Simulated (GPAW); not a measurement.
## PtSe2 (1T monolayer): G0W0 on several meshes in GPAW

Wanted: mesh dependence and cost of G0W0 for PtSe2 (1T monolayer).

Method: LDA and many-body steps on it, plane waves, in GPAW 26.7.0.

Report form: the programs' logs are mostly left out.

**1. The structure**

The cell holds 3 atoms: 1 Pt and 2 Se. Cell: a = 3.669 Å, b = 3.669 Å, c = 14.100 Å, α = 90.0°, β = 90.0°, γ = 120.0°. Vacuum lies along c.

Coordinates:

```xyz
3
Lattice="3.6686 0.0000 0.0000 -1.8343 3.1771 0.0000 0.0000 0.0000 14.1000" Properties=species:S:1:pos:R:3
Pt    0.0000    0.0000    7.0500
Se    0.0000    2.1181    8.3416
Se    1.8343    1.0590    5.7584
```

The structure was relaxed with LDA. The runs that relaxed it are not among those shown. Spin-orbit coupling is left out unless a step names it.

**2. Empty states on the mesh, 9×9×1 mesh, 383 bands**

This step: GPAW 26.7.0; DFT, LDA, plane waves, PAW.

The sums over transitions need many empty states on a uniform mesh; this step solves for them.

Input file run.py:

```python
import json
import numpy as np
from gpaw.mpi import world
from gpaw import GPAW

calc = GPAW('gs.gpw').fixed_density(kpts={'size': (9, 9, 1), 'gamma': True},
    parallel={'domain': 1, 'band': 1},
    txt='nscf.txt')
calc.diagonalize_full_hamiltonian(nbands=383)
calc.write('full.gpw', mode='all')
res = {}
kpts = calc.get_ibz_k_points()
res['kpts'] = kpts
res['eigenvalues'] = [calc.get_eigenvalues(kpt=k) for k in range(len(kpts))]
res['n_electrons'] = calc.get_number_of_electrons()

if world.rank == 0:
    with open('result.json', 'w') as f:
        json.dump(res, f, default=lambda x: x.tolist())
```

Launch:

```sh
$ mpirun -n 12 gpaw python run.py
```

Elapsed: 56 s, on 12 MPI ranks of Arm Neoverse V2, shared host; peak memory 12 GiB; 9.8 min of CPU time.

This step gave:

```yaml
gap: 1.346 eV
k_of_the_valence_top: 0, 0, 0
k_of_the_conduction_bottom: 0.2222, 0, 0
least_direct_gap: 1.547 eV
k_points_computed: 12
lowest_point_of_the_top_converged_band_above_the_valence_top: 97.5125 eV
```

On this mesh the gap is 1.346 eV.

**3. 9×9×1**

Now the one-shot GW correction: screening in the RPA, then the self-energy of the levels asked for.

This step: G0W0 on LDA, plane waves, PAW.

Input file run.py:

```python
import json
import numpy as np
from gpaw.mpi import world
from gpaw.response.g0w0 import G0W0

gw = G0W0('full.gpw',
    filename='gw',
    kpts=[0, 3],
    bands=(12, 16),
    ecut=60,
    nbands=173,
    truncation='2D',
    integrate_gamma='sphere',
    q0_correction=True,
    frequencies={'type': 'nonlinear', 'domega0': 0.15, 'omega2': 15.0},
    eta=0.1,
    nblocksmax=True)
gw.calculate()
res = {mode: {k: v for k, v in r.items() if k != 'sigma_eskwn'}
       for mode, r in gw.all_results.items()}

if world.rank == 0:
    with open('result.json', 'w') as f:
        json.dump(res, f, default=lambda x: x.tolist())
```

Launch:

```sh
$ mpirun -n 16 gpaw python run.py
```

It took 87 s on 16 MPI ranks; peak memory 5.8 GiB; 21 min of CPU time.

Numbers from this step:

* G0W0 gap on the points computed: 2.373 eV
* least direct G0W0 gap on the computed points: 2.598 eV
* Z at the valence top: 0.7249
* Z at the conduction bottom: 0.7338
* starting gap on the mesh: 1.346 eV
* k of the valence top: 0, 0, 0
* k of the conduction bottom: 0.2222, 0, 0

The gap on the mesh goes from 1.35 eV to 2.37 eV, a correction of +1.03 eV.

**4. Empty states on the mesh, 6×6×1 mesh, 183 bands**

This step: DFT, LDA, plane waves, PAW.

Input file run.py:

```python
import json
import numpy as np
from gpaw.mpi import world
from gpaw import GPAW

calc = GPAW('gs.gpw').fixed_density(kpts={'size': (6, 6, 1), 'gamma': True},
    nbands=213,
    convergence={'bands': 183},
    txt='nscf.txt')
calc.write('full.gpw', mode='all')
res = {}
kpts = calc.get_ibz_k_points()
res['kpts'] = kpts
res['eigenvalues'] = [calc.get_eigenvalues(kpt=k) for k in range(len(kpts))]
res['n_electrons'] = calc.get_number_of_electrons()

if world.rank == 0:
    with open('result.json', 'w') as f:
        json.dump(res, f, default=lambda x: x.tolist())
```

Launch:

```sh
$ mpirun -n 16 gpaw python run.py
```

The job ended after 18 s (16 MPI ranks; peak memory 2.6 GiB).

Numbers from this step:

```yaml
gap: 1.657 eV
k_of_the_valence_top: 0, 0, 0
k_of_the_conduction_bottom: 0.1667, 0, 0
least_direct_gap: 1.731 eV
k_points_computed: 7
lowest_point_of_the_top_converged_band_above_the_valence_top: 58.2116 eV
```

On this mesh the gap is 1.657 eV.

**5. 6×6×1**

This step: G0W0 on LDA, plane waves, PAW.

Input file run.py:

```python
import json
import numpy as np
from gpaw.mpi import world
from gpaw.response.g0w0 import G0W0

gw = G0W0('full.gpw',
    filename='gw',
    kpts=[0, 1],
    bands=(12, 16),
    ecut=60,
    nbands=173,
    truncation='2D',
    integrate_gamma='sphere',
    q0_correction=True,
    frequencies={'type': 'nonlinear', 'domega0': 0.15, 'omega2': 15.0},
    eta=0.1,
    nblocksmax=True)
gw.calculate()
res = {mode: {k: v for k, v in r.items() if k != 'sigma_eskwn'}
       for mode, r in gw.all_results.items()}

if world.rank == 0:
    with open('result.json', 'w') as f:
        json.dump(res, f, default=lambda x: x.tolist())
```

Launch:

```sh
$ mpirun -n 16 gpaw python run.py
```

Run time: 30 s. Hardware: 16 MPI ranks; peak memory 5.3 GiB; 7.3 min of CPU time.

This step gave:

```yaml
g0w0_gap_on_the_points_computed: 2.739 eV
least_direct_g0w0_gap_on_the_computed_points: 2.789 eV
z_at_the_valence_top: 0.7305
z_at_the_conduction_bottom: 0.7219
starting_gap_on_the_mesh: 1.657 eV
k_of_the_valence_top: 0, 0, 0
k_of_the_conduction_bottom: 0.1667, 0, 0
```

Against G0W0 in GPAW (9×9×1 mesh, 173 bands, screening to 60 eV, full frequency, Hilbert transform), the gap moves by +0.366 eV.

**6. Side by side**

Times are wall times on 16 MPI ranks of Arm Neoverse V2, shared host, good to a factor of about two.

```tsv
run	mesh	bands	screening cutoff (eV)	DFT gap (eV)	gap on the mesh (eV)	direct (eV)	time
9×9×1	9×9×1	173	60	1.346	2.373	2.598	87 s
6×6×1	6×6×1	173	60	1.657	2.739	2.789	30 s
```

**7. Summary of results**

- 9×9×1: 2.373 eV
- 6×6×1: 2.739 eV
- known limits: not at the basis limit; no spin polarisation; d states lean on the start; no spin-orbit coupling

**Reading.** 6×6×1: +0.366 eV against 9×9×1, +0.311 eV of it in the start. Bands and cutoff are finite, so the gap is not at the basis limit. The miss can reach some tenths of an eV and take either sign; the mesh is an error of its own. These stock PAW sets were not made for GW; the filled d or f shell of Se lies in the frozen core, which bears on start and correction. In the G0W0 runs levels were corrected at 2 k points alone, so a gap called «on the mesh» is the least over those, and an edge elsewhere would be missed. The runs have no spin polarisation. For a closed low-spin shell that is the natural state; where a d or f shell is open it is a constraint, and the gap is then not the crystal's own. With d states at the gap, one-shot GW leans hard on its start. The many-body steps are scalar-relativistic: spin-orbit coupling is not in them.

[Paths, hosts, dates, memory and timing lines, banners, echoed tables and standing remarks are left out of the program output.]

[Logs are printed without paths, hosts, clocks, repeated set-up lines and the standing remarks that a program may print on its own settings, such as how far it seeks lower states.]

[Runs of the session that timed out or met a known fault of the program may be left out.]

[Hosts, paths, dates, database ids (printed as entryN), source tags and the programs' standing remarks are cut or masked in the printed files.]
